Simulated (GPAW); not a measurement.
Two runs on BAs (honeycomb monolayer).

The cell holds 2 atoms: 1 B and 1 As. Cell: a = 3.391 Å, b = 3.391 Å, c = 11.400 Å, α = 90.0°, β = 90.0°, γ = 120.0°. Vacuum lies along c.

```xyz
2
Lattice="3.3912 0.0000 0.0000 -1.6956 2.9369 0.0000 0.0000 0.0000 11.4000" Properties=species:S:1:pos:R:3
B     0.0000    1.9579    5.7000
As    1.6956    0.9790    5.7000
```

The structure was relaxed with PBE. The runs that relaxed it are not among those shown.

The first (GPAW, one-shot HSE06 on PBE, PAW, 12×12×1 mesh, static) moved the gap on the mesh from 0.76 eV to 1.19 eV.

What gap does the second give (GPAW, G0W0 on PBE, PAW, 12×12×1 mesh, 119 bands, screening to 60 eV, full frequency, Hilbert transform)?

1.46 eV, that is +0.26 eV from the first. The hybrid holds a fixed share of exchange, while G0W0 computes the screening of this system.

These stock PAW sets were not made for GW; the filled d or f shell of As lies in the frozen core, which bears on start and correction.

In the G0W0 run levels were corrected at 2 k points alone, so a gap called «on the mesh» is the least over those, and an edge elsewhere would be missed.

Measured cost of this study's runs, whether or not they are used above (GPAW, BAs, 2 atoms, k-mesh 12×12×1, cutoff 600 eV), all on 8 MPI ranks of Intel Xeon 6975P-C (Granite Rapids), shared host:

| run | level | bands | screening cutoff | frequencies | wall time |
| --- | --- | --- | --- | --- | --- |
| SCF | PBE | – | – | – | 5.6 s |
| states at fixed density | PBE | 267 | – | – | 71 s |
| G0W0 | PBE | 119 | 60 eV | full frequency | 3.6 min |
| hybrid levels | HSE06 on PBE | – | – | – | 7 s |

Each time is that of one step. Some steps read the files of earlier runs, which need not all be listed here.

[Paths, hosts, dates, memory and timing lines, banners, echoed tables and standing remarks are left out of the program output.]

[Logs are printed without paths, hosts, clocks, repeated set-up lines and the standing remarks that a program may print on its own settings, such as how far it seeks lower states.]

[Runs of the session that timed out or met a known fault of the program may be left out.]

[Hosts, paths, dates, database ids (printed as entryN), source tags and the programs' standing remarks are cut or masked in the printed files.]
